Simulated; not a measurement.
# B on Pt(111): change of the work function, part 3 of 5

Aim: the work function of Pt(111) at several coverages of B (top site), and the dipole that each adsorbate carries.

Plane-wave DFT, LDA, built-in PAW (the session's first sound run).

So far, work function, upper face (eV): step 2 (the clean slab) 6.02; step 3 (37 atoms, coverage 0.111 ML, cell 3x3) 5.92.

**4. Adsorbate added, k-mesh 6×6×1, coverage 0.25 ML**

System of this step: BPt16 (B/Pt(111)). The cell holds 17 atoms: 16 Pt and 1 B. Its edges and angles: a = 5.544 Å, b = 5.544 Å, c = 26.904 Å, α = 90.0°, β = 90.0°, γ = 60.0°. Vacuum lies along c.

Another coverage, to see how the dipoles act on each other as their distance changes.

input.yaml

```yaml
crystal:
  lattice:
    - [5.5437171645, 1.0e-10, 0.0]
    - [2.7718585822, 4.8009998959, 0.0]
    - [0.0, 0.0, 26.903587743]
  atoms:
    - { symbol: Pt, position: [0.0, 0.0, 0.3345278736] }
    - { symbol: Pt, position: [0.1666666667, 0.1666666667, 0.4186509682] }
    - { symbol: Pt, position: [0.3333333333, 0.3333333333, 0.5006147915] }
    - { symbol: Pt, position: [0.0, 0.0, 0.5836986462] }
    - { symbol: Pt, position: [0.0, 0.5, 0.3345278736] }
    - { symbol: Pt, position: [0.1666666667, 0.6666666667, 0.4186509682] }
    - { symbol: Pt, position: [0.3333333333, 0.8333333333, 0.5006147915] }
    - { symbol: Pt, position: [0.0, 0.5, 0.5836986462] }
    - { symbol: Pt, position: [0.5, 0.0, 0.3345278736] }
    - { symbol: Pt, position: [0.6666666667, 0.1666666667, 0.4186509682] }
    - { symbol: Pt, position: [0.8333333333, 0.3333333333, 0.5006147915] }
    - { symbol: Pt, position: [0.5, 0.0, 0.5836986462] }
    - { symbol: Pt, position: [0.5, 0.5, 0.3345278736] }
    - { symbol: Pt, position: [0.6666666667, 0.6666666667, 0.4186509682] }
    - { symbol: Pt, position: [0.8333333333, 0.8333333333, 0.5006147915] }
    - { symbol: Pt, position: [0.5, 0.5, 0.5836986462] }
    - { symbol: B, position: [0.0, 0.0, 0.6654721264] }
kpoints:
  mp_grid: { grid: [6, 6, 1] }
hamiltonian:
  xc: lda
scf:
  occupations: { method: fermi_dirac, width: 0.1 }
  convergence: { dr2_threshold: 1.0e-08 }
efield:
  axis: 3
  dipole_correction: true
  ramp_position: 0.97
  ramp_width: 0.06
relax:
  f_tol: 0.02
  max_steps: 60
  constraints: [{ sites: [0, 1, 4, 5, 8, 9, 12, 13] }]
output:
  bader: true
  dos: { projected: true, e_range: [-8, 4] }
  write_potential: true
  write_density: true
  volumetric_format: npy
  elf: true
```

Command:

```console
> dft run input.yaml --threads 4 --pin off --max-ram 12288MiB --backend cpu --events-out ev --progress --plain --runs-dir out
```

Numbers of over 12 decimals in the logs are rounded to 6 here.

What it wrote:

```text
[...]
Crystal: 17 atoms, lattice volume = 716.049 Å³
Basis set: ecut = 420 eV, 13997 PW (Γ)
Bands: 175, of which v1, the nominal top of the filled ones, is band 146 counted from 1 (145 counted from 0)
Symmetry: 6 space group operations
[...]
k-points: 7 of 36 (time reversal used)
[...]
SCF iter   1: F=—  HF=-196060.453768 eV  |F-HF|=—  |Δ(HF+E_count)|=         —  Δρ=8.39e-3  dr2=1.62e0  ethr=1.77e-3  p=-0.100 e·Å  D=-2.54e-2 V/Å  ΔV_dip=0.68 eV  dr2_dipole=1.73e-1  V_vac-E_F(+/−)=6.23/5.55 eV  ⟨swp⟩=7.9  Hψ=5324  notcnv=0  defer=51
[...]
SCF iter  13: F=-196060.309497 eV  HF=-196060.309497 eV  |F-HF|=1.60e-9  |Δ(HF+E_count)|=   1.34e-9  Δρ=4.01e-7  dr2=2.72e-9  ethr=3.44e-12  p=0.047 e·Å  D=1.18e-2 V/Å  ΔV_dip=-0.32 eV  dr2_dipole=8.11e-11  V_vac-E_F(+/−)=5.71/6.03 eV  ⟨swp⟩=15.9  Hψ=9058  notcnv=0
SCF 1 converged in 13 iterations: F = -196060.309497 eV  dr2 = 2.72e-9
[...]
relax step   1: F+E_penalty+E_count = -196060.30949725 eV  Δ(F+E_penalty+E_count) = +0.000e0 eV  max|allowed force component| = 3.548e0 eV/Å  Δτ_max = 0.0000 Å  (13 SCF iters, accepted)
[...]
SCF iter  12: F=-196061.156396 eV  HF=-196061.156396 eV  |F-HF|=3.00e-9  |Δ(HF+E_count)|=   2.38e-8  Δρ=5.02e-7  dr2=4.53e-9  ethr=3.44e-12  p=0.025 e·Å  D=6.42e-3 V/Å  ΔV_dip=-0.17 eV  dr2_dipole=4.35e-10  V_vac-E_F(+/−)=5.87/6.04 eV  ⟨swp⟩=15.7  Hψ=9038  notcnv=0
SCF 2 converged in 12 iterations: F = -196061.156396 eV  dr2 = 4.53e-9
relax step   2: F+E_penalty+E_count = -196061.15639591 eV  Δ(F+E_penalty+E_count) = -8.469e-1 eV  max|allowed force component| = 1.272e0 eV/Å  Δτ_max = 0.1947 Å  (12 SCF iters, accepted)
SCF iter   1: F=—  HF=-196061.211181 eV  |F-HF|=—  |Δ(HF+E_count)|=         —  Δρ=4.86e-3  dr2=3.11e-1  ethr=1.35e-3  p=0.025 e·Å  D=6.42e-3 V/Å  ΔV_dip=-0.17 eV  dr2_dipole=2.55e-3  V_vac-E_F(+/−)=5.86/6.03 eV  ⟨swp⟩=3.9  Hψ=2660  notcnv=0  defer=73
[...]
SCF iter  12: F=-196061.168857 eV  HF=-196061.168857 eV  |F-HF|=1.75e-9  |Δ(HF+E_count)|=   3.99e-9  Δρ=4.27e-7  dr2=2.94e-9  ethr=3.44e-12  p=0.029 e·Å  D=7.36e-3 V/Å  ΔV_dip=-0.20 eV  dr2_dipole=9.48e-12  V_vac-E_F(+/−)=5.84/6.04 eV  ⟨swp⟩=16.1  Hψ=9371  notcnv=0
SCF 3 converged in 12 iterations: F = -196061.168857 eV  dr2 = 2.94e-9
relax step   3: F+E_penalty+E_count = -196061.16885747 eV  Δ(F+E_penalty+E_count) = -1.246e-2 eV  max|allowed force component| = 1.193e0 eV/Å  Δτ_max = 0.0682 Å  (12 SCF iters, accepted)
[...]
relax step   4: F+E_penalty+E_count = -196061.19876399 eV  Δ(F+E_penalty+E_count) = -2.991e-2 eV  max|allowed force component| = 7.886e-2 eV/Å  Δτ_max = 0.0547 Å  (11 SCF iters, accepted)
SCF iter   1: F=—  HF=-196061.200823 eV  |F-HF|=—  |Δ(HF+E_count)|=         —  Δρ=9.48e-4  dr2=5.18e-3  ethr=2.48e-5  p=0.027 e·Å  D=6.93e-3 V/Å  ΔV_dip=-0.19 eV  dr2_dipole=6.73e-4  V_vac-E_F(+/−)=5.85/6.04 eV  ⟨swp⟩=2.1  Hψ=2508  notcnv=0  defer=73
[...]
SCF iter   9: F=-196061.199880 eV  HF=-196061.199880 eV  |F-HF|=6.20e-9  |Δ(HF+E_count)|=   4.63e-9  Δρ=6.65e-7  dr2=8.39e-9  ethr=3.44e-12  p=0.027 e·Å  D=6.91e-3 V/Å  ΔV_dip=-0.19 eV  dr2_dipole=1.18e-10  V_vac-E_F(+/−)=5.85/6.04 eV  ⟨swp⟩=13.1  Hψ=8771  notcnv=0
SCF 5 converged in 9 iterations: F = -196061.199880 eV  dr2 = 8.39e-9
relax step   5: F+E_penalty+E_count = -196061.19988029 eV  Δ(F+E_penalty+E_count) = -1.116e-3 eV  max|allowed force component| = 4.506e-3 eV/Å  Δτ_max = 0.0188 Å  (9 SCF iters, accepted)
[...]
SCF converged after 9 iterations
Free energy (F): -196061.199880 eV
[...]
Internal energy: -196060.374526 eV  (E = F + TS)
E sigma→0 (E₀):  -196060.787203 eV
Entropy (-TS):   -0.825354 eV (-48.550 meV/atom)
Fermi energy:    3.993724 eV
Dipole field:    D = 0.006905 V/Å  (p = 0.027324 e·Å, saw-weighted, corrected)
Work function:   Φ+ = 5.8532 eV   Φ− = 6.0390 eV
[...]
--- Forces (eV/Å), atoms counted from 1 ---
  atom   1  Pt     0.00000000     0.00000000     0.20139792
  atom   2  Pt    -0.01562273    -0.00901979    -0.10752957
  atom   3  Pt    -0.00000000     0.00000000    -0.00279245
  atom   4  Pt     0.00000000     0.00000000    -0.00083366
  atom   5  Pt     0.03679010    -0.02124078     0.17919894
  atom   6  Pt    -0.00000000     0.01803958    -0.10752957
  atom   7  Pt    -0.00015843     0.00009147    -0.00092157
  atom   8  Pt    -0.00015189     0.00008769     0.00061442
  atom   9  Pt    -0.00000000     0.04248155     0.17919894
  atom  10  Pt     0.01562273    -0.00901979    -0.10752957
  atom  11  Pt     0.00000000    -0.00018294    -0.00092157
  atom  12  Pt     0.00000000    -0.00017538     0.00061442
  atom  13  Pt    -0.03679010    -0.02124078     0.17919894
  atom  14  Pt     0.00000000    -0.00000000    -0.40639252
  atom  15  Pt     0.00015843     0.00009147    -0.00092157
  atom  16  Pt     0.00015189     0.00008769     0.00061442
  atom  17  B      0.00000000    -0.00000000    -0.00450634
  max |Σ_I F_I| component: 9.60e-4 eV/Å
--- Band table (eV; the first three rows and the last of 7) ---
  k-point 0: bands = [... 142 lower, 4.2449, 4.3288, 4.3288, 4.5234, 4.5715, 4.5715, 4.5773, 4.6174, ... 25 higher]
  k-point 1: bands = [... 142 lower, 4.0199, 4.0252, 4.0856, 4.1595, 4.2286, 4.3028, 4.3270, 4.5446, ... 25 higher]
  k-point 2: bands = [... 142 lower, 3.6624, 3.8145, 3.9376, 3.9416, 4.0236, 4.1129, 4.2347, 4.3055, ... 25 higher]
  k-point 6: bands = [... 142 lower, 3.5219, 3.5435, 3.5442, 3.6025, 3.6328, 3.7037, 3.7576, 3.7592, ... 25 higher]
--- Relaxed structure (5 steps of the walk, 5 accepted, 0 SCFs on fresh bases) ---
  F+E_penalty+E_count = -196061.19988029 eV   max|allowed force component| = 4.506e-3 eV/Å
  atoms:
    - { symbol: Pt, position: [0.0, 0.0, 0.334528] }
    - { symbol: Pt, position: [0.166667, 0.166667, 0.418651] }
    - { symbol: Pt, position: [0.333333, 0.333333, 0.500722] }
    - { symbol: Pt, position: [0, 0, 0.590392] }
    - { symbol: Pt, position: [2.7755575615628914e-17, 0.500000, 0.334528] }
    - { symbol: Pt, position: [0.166667, 0.666667, 0.418651] }
    - { symbol: Pt, position: [0.330571, 0.834715, 0.501173] }
    - { symbol: Pt, position: [-0.000216375, 0.500108, 0.583713] }
    - { symbol: Pt, position: [0.5, 0.0, 0.334528] }
    - { symbol: Pt, position: [0.666667, 0.166667, 0.418651] }
    - { symbol: Pt, position: [0.834715, 0.330571, 0.501173] }
    - { symbol: Pt, position: [0.500108, -0.000216375, 0.583713] }
    - { symbol: Pt, position: [0.5, 0.500000, 0.334528] }
    - { symbol: Pt, position: [0.666667, 0.666667, 0.418651] }
    - { symbol: Pt, position: [0.834715, 0.834715, 0.501173] }
    - { symbol: Pt, position: [0.500108, 0.500108, 0.583713] }
    - { symbol: B, position: [0, 0, 0.658159] }
--- Bader charges: 17 sites ---
  site symbol  charge [e]  shift [e]
     0     Pt     -0.0498     0.0000
     1     Pt      0.0477     0.0000
     2     Pt      0.0458     0.0000
     3     Pt     -0.7012     0.0009
     4     Pt     -0.0474     0.0000
     5     Pt      0.0477     0.0000
     6     Pt      0.0152     0.0000
     7     Pt     -0.0555     0.0000
     8     Pt     -0.0474     0.0000
     9     Pt      0.0478     0.0000
    10     Pt      0.0152     0.0000
    11     Pt     -0.0555     0.0000
    12     Pt     -0.0474     0.0000
    13     Pt      0.0423     0.0000
    14     Pt      0.0152     0.0000
    15     Pt     -0.0555     0.0000
    16      B      0.7826     0.0009
  estimated error of the sums over rays = 3.8e-4 e
```

Elapsed: 3.2 min, on 4 threads of Arm Neoverse V1, shared host; peak memory 2.9 GiB.

Relaxation path:

| step | energy less that of the first step (eV) | largest force component (eV/Å) |
| --- | --- | --- |
| 1 | 0.0000 | 3.5485 |
| 2 | -0.8469 | 1.2720 |
| 3 | -0.8594 | 1.1927 |
| 4 | -0.8893 | 0.0789 |
| 5 | -0.8904 | 0.0045 |

The run keeps the 6 symmetry operations that it works with, so distortions that break them were not tested.

The atoms that moved most (Å):

| atom | dx | dy | dz | length |
| --- | --- | --- | --- | --- |
| B17 | 0.000 | 0.000 | -0.197 | 0.197 |
| Pt4 | 0.000 | 0.000 | 0.180 | 0.180 |
| Pt15 | 0.011 | 0.007 | 0.015 | 0.020 |
| Pt11 | 0.000 | -0.013 | 0.015 | 0.020 |
| Pt7 | -0.011 | 0.007 | 0.015 | 0.020 |

Final coordinates:

```cif
data_structure
_symmetry_space_group_name_H-M 'P 1'
_symmetry_Int_Tables_number 1
_cell_length_a 5.5437
_cell_length_b 5.5437
_cell_length_c 26.9036
_cell_angle_alpha 90.000
_cell_angle_beta 90.000
_cell_angle_gamma 60.000
_cell_volume 716.05
loop_
_atom_site_label
_atom_site_type_symbol
_atom_site_fract_x
_atom_site_fract_y
_atom_site_fract_z
_atom_site_occupancy
Pt1 Pt 0.00000 0.00000 0.33453 1
Pt2 Pt 0.16667 0.16667 0.41865 1
Pt3 Pt 0.33333 0.33333 0.50072 1
Pt4 Pt 0.00000 0.00000 0.59039 1
Pt5 Pt 0.00000 0.50000 0.33453 1
Pt6 Pt 0.16667 0.66667 0.41865 1
Pt7 Pt 0.33057 0.83471 0.50117 1
Pt8 Pt 0.99978 0.50011 0.58371 1
Pt9 Pt 0.50000 0.00000 0.33453 1
Pt10 Pt 0.66667 0.16667 0.41865 1
Pt11 Pt 0.83471 0.33057 0.50117 1
Pt12 Pt 0.50011 0.99978 0.58371 1
Pt13 Pt 0.50000 0.50000 0.33453 1
Pt14 Pt 0.66667 0.66667 0.41865 1
Pt15 Pt 0.83471 0.83471 0.50117 1
Pt16 Pt 0.50011 0.50011 0.58371 1
B17 B 0.00000 0.00000 0.65816 1
```

This step gave:

| Quantity | Value |
| --- | --- |
| energy at zero smearing | -196060.7872 eV |
| work function, upper face | 5.853 eV |
| dipole along the normal | 0.02732 e·Å |
| step between the vacuum levels | -0.1858 eV |

The density of states has structure finer than the step of the table below, so its rows give means over 0.5 eV, whole bins alone (the curve runs from -8 to 1.98 eV). Peaks (eV: height): -3.82: 44.1, -3.70: 44.7, -3.58: 42.7, -3.16: 42.7, -2.95: 63.1, -2.29: 61.1, -1.74: 53.7.

The density of states by energy, zero at the Fermi level; means over each step:

energy (eV), density of states (states/eV a cell) and a bar from the least value:
```
     -7.5        5.3 ##
     -7.0        7.9 #####
     -6.5       14.2 ###########
     -6.0       22.0 ####################
     -5.5       18.0 ################
     -5.0       16.8 ##############
     -4.5       19.4 #################
     -4.0       23.4 ######################
     -3.5       31.2 ##############################
     -3.0       29.8 ############################
     -2.5       21.8 ####################
     -2.0       22.6 #####################
     -1.5       23.9 ######################
     -1.0       25.8 ########################
     -0.5       25.2 #######################
      0.0       26.3 #########################
      0.5       11.5 #########
      1.0        3.7 
      1.5        6.5 ###
```

Projected DOS per atom over height of the atomic layer and energy from the Fermi level. Layers: Pt4 Pt4 Pt4 Pt4 B from below.

Ten even steps from '_' (0.08 states/eV) to '@' (2.34 states/eV), each cell a mean:
```
________--
________--
..______..
--::--::..
**%%##++..
##++++++--
##++==##==
##====**..
**--==++__
**++==**__
%%----++..
@@**####..
##%%%%%%..
==++++**..
==++++==__
==++==++__
--======__
==##**++__
..++++::__
..--==....
__....__..
________..
```
Columns: height of the atomic layer (Å) from 9 to 17.7 (not evenly spaced); rows upwards: energy from the Fermi level (eV) from -7.96 to 1.95.

ELF in the ca plane at fractional y = 0.000, with atoms of Pt and B within 0.2 Å of it. It is the smooth field of the valence electrons, not physical close to the nuclei.

Ten even steps from '0' (0.00) to '9' (0.99), each cell a mean:
```
66532222211122221366655624999999741000000000
55432222222222222245544667999998631000000000
33222233322233322223323567899986410000000000
32222344322344422222222224566653100000000000
33222233322233322233321100122110000000000000
55432222222222222355532100000000000000000000
66532222211122223566652210000000000000000000
66532222111122223566653210000000000000000000
66532222211222222466642100000000000000000000
44322233222233222334322100000000000000000000
32222344322234322222221112344431000000000000
32222344322334322222222346788875310000000000
44322233222233322234434667999998520000000000
66532222211222222356655745999998741000000000
66532222111122221366655613999999741000000000
```
Columns run along c (16.0 Å, from fractional 0.33 to 0.92 of the cell), rows up along a (5.5 Å). Atoms in or near the plane, at fractional coordinates: Pt at (0.33, 0.00), Pt at (0.59, 0.00), Pt at (0.33, 0.50), Pt at (0.58, 0.50), B at (0.66, 0.00).

Valence density in the ca plane at fractional y = 0.000, with atoms of Pt and B within 0.2 Å of it. It is the smooth field of the valence electrons, not physical close to the nuclei.

Ten steps, logarithmic in the rise over the least value, from '0' (0 e/Å³) to '9' (11 e/Å³), each cell a mean:
```
99853222221222222589985433321000000000000000
77632334322334322467764333210000000000000000
44322455433455432234432221100000000000000000
33223466533456532233321110000000000000000000
44322455433355432344431100000000000000000000
77632333322333333577742100000000000000000000
99853222221222224799963100000000000000000000
99853222211222224799973100000000000000000000
88743233222233323688852100000000000000000000
66432344432344433456532100000000000000000000
33323456433456532233321100000000000000000000
33323455433456532233322111100000000000000000
66432344432344432356643322210000000000000000
88743233222233322478875433321000000000000000
99853222211222223589985533421000000000000000
```
Columns run along c (16.0 Å, from fractional 0.33 to 0.92 of the cell), rows up along a (5.5 Å). Atoms in or near the plane, at fractional coordinates: Pt at (0.33, 0.00), Pt at (0.59, 0.00), Pt at (0.33, 0.50), Pt at (0.58, 0.50), B at (0.66, 0.00).

Electrostatic potential energy in the ca plane at fractional y = 0.000, with atoms of Pt and B within 0.2 Å of it. With pseudopotentials it is smooth inside the atoms' cores, unlike the true potential.

Ten even steps from '0' (-69 eV) to '9' (10 eV), each cell a mean:
```
00279999999999998610026522699999999999999999
23689988899988899853358877899999999999999999
77899866789866789987789999999999999999999999
99999755788755689999999999999999999999999999
77899866789866789887899999999999999999999999
23589988899988898632479999999999999999999999
00279999999999998400048999999999999999999999
00169999999999998300048999999999999999999999
01479988999998998510269999999999999999999999
55799877899877899865689999999999999999999999
88999755789865689988999999999999999999999999
88999765789865689998899999999999999999999999
55799877899877899875578888999999999999999999
01479998999998999730037744799999999999999999
00169999999999998510016411599999999999999999
```
Columns run along c (16.0 Å, from fractional 0.33 to 0.92 of the cell; values clipped at the 3rd and 97th percentile), rows up along a (5.5 Å). Atoms in or near the plane, at fractional coordinates: Pt at (0.33, 0.00), Pt at (0.59, 0.00), Pt at (0.33, 0.50), Pt at (0.58, 0.50), B at (0.66, 0.00).

The relaxation took 5 steps and lowered the energy by 0.89 eV; the largest force on the free atoms ends at 0.0045 eV/Å.

By hand: a sheet of dipoles makes a step −p/(ε₀A) in the electron's potential. With e/ε₀ = 180.95 V·Å, p = 0.02732 e·Å and A = 26.62 Å², that is −180.95 × (0.02732) / 26.62 = -0.186 eV, and the two vacuum levels of the run differ by -0.186 eV.

The covered face has 5.85 eV, -0.16 eV against the clean one; the bare back face has moved by +0.01 eV, a measure of how thin the slab is.

(Continued in part 4 of 5.)

[Logs are printed without paths, hosts, clocks, repeated set-up lines and the standing remarks that a program may print on its own settings, such as how far it seeks lower states.]

[Hosts, paths, dates, database ids (printed as entryN), source tags and the programs' standing remarks are cut or masked in the printed files.]

[Maps of the electrostatic potential energy from the program leave out the sawtooth potential of an applied field or a dipole correction, so their vacuum need not be flat; planar profiles and work functions include it.]

[The density of states shown here was stored with 400 of the rows of the run's finer table, so its peaks can read low, often by over a quarter, or be missed, and its means over a window can be off by a tenth or more.]
